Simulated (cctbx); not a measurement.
# Symmetry from intensities

Cell: a = 3.7570 Å, b = 8.7350 Å, c = 5.4370 Å, α = 90.00°, β = 90.00°, γ = 90.00°. Expected content of the cell: Au2 S4 H2.

The data are simulated with cctbx, not measured: Mo Kα, λ = 0.71073 Å, to d = 0.77 Å, 70 % of the full sphere, strongest reflection 70000 counts, noise from counting, a 3 % proportional error and a noise floor of 8 counts (s.d.); no absorption.

Tests on the unmerged data give:

```text
1126 reflections to d = 0.770 A
centring   violations  <I/sigma> of those
    A        545 of   583     24.9
    B        535 of   571     25.4
    C        538 of   572     24.5
    I        518 of   572     19.6
    R        715 of   754     25.2
    F        809 of   863     25.0
Laue class    unique    Rint  (classes that these axes allow; Friedel mates merged)
P -1              728   0.023
P 1 2/m 1         426   0.025
P 1 1 2/m         437   0.025
P 2/m 1 1         449   0.025
P m m m           269   0.027
space group    extra absences  I>4sigma  <I/sigma>
P 2 2 2                 0          0         -  acentric
P 2 2 21                7          0       0.1  acentric
P 21 2 2                2          0      -0.2  acentric
P 21 2 21               9          0       0.0  acentric
P m m 2                 0          0         -  acentric
P 2 m m                 0          0         -  acentric
P m 2 m                 0          0         -  acentric
P m n 21               36          0       0.1  acentric
P 21 n m               36          0       0.1  acentric
P m m m                 0          0         -  centric
P m n m :1             36          0       0.1  centric
P m n m :2             36          0       0.1  centric
Wilson B = 1.68 A^2   <|E^2-1|> = 0.701 (0.968 centric, 0.736 acentric)   E^2>4: 0.0 %
shell (A)         n   <I/sigma>
 8.74 - 1.54     43     34.6
 1.54 - 1.22     35     39.0
 1.22 - 1.07     35     41.1
 1.07 - 0.97     32     45.7
 0.97 - 0.90     30     40.8
 0.90 - 0.85     35     37.3
 0.85 - 0.81     29     44.7
 0.81 - 0.77     30     33.4
```

Q: Read the symmetry from these tables.

Every centring test has many violations, so the lattice is primitive.

Rint stays low (0.023 to 0.027) up to P m m m, the highest class in these axes.

12 settings pass the absence test. The most absences obeyed, 36, belong to P m n 21, P 21 n m and P m n m, which absences can't tell apart.

⟨|E²−1|⟩ = 0.701 leans to a non-centrosymmetric structure. The Wilson B of 1.68 Å² means U ≈ 0.0213 Å².

The true group is Pmn2_1 (no. 31), Laue class mmm, non-centrosymmetric. The tables only narrow the choice to the tied entries; cell content, site symmetry and trial solutions must settle it.

The model was made for the exercise: a known structure type with other elements put in, its volume estimated, not relaxed; displacement parameters are assumed.

The run (cctbx, space-group search, HAuS2) took 0.5 s on 1 thread of Arm Neoverse N1, shared host.

[Logs are printed without paths, hosts, clocks, repeated set-up lines and the standing remarks that a program may print on its own settings, such as how far it seeks lower states.]
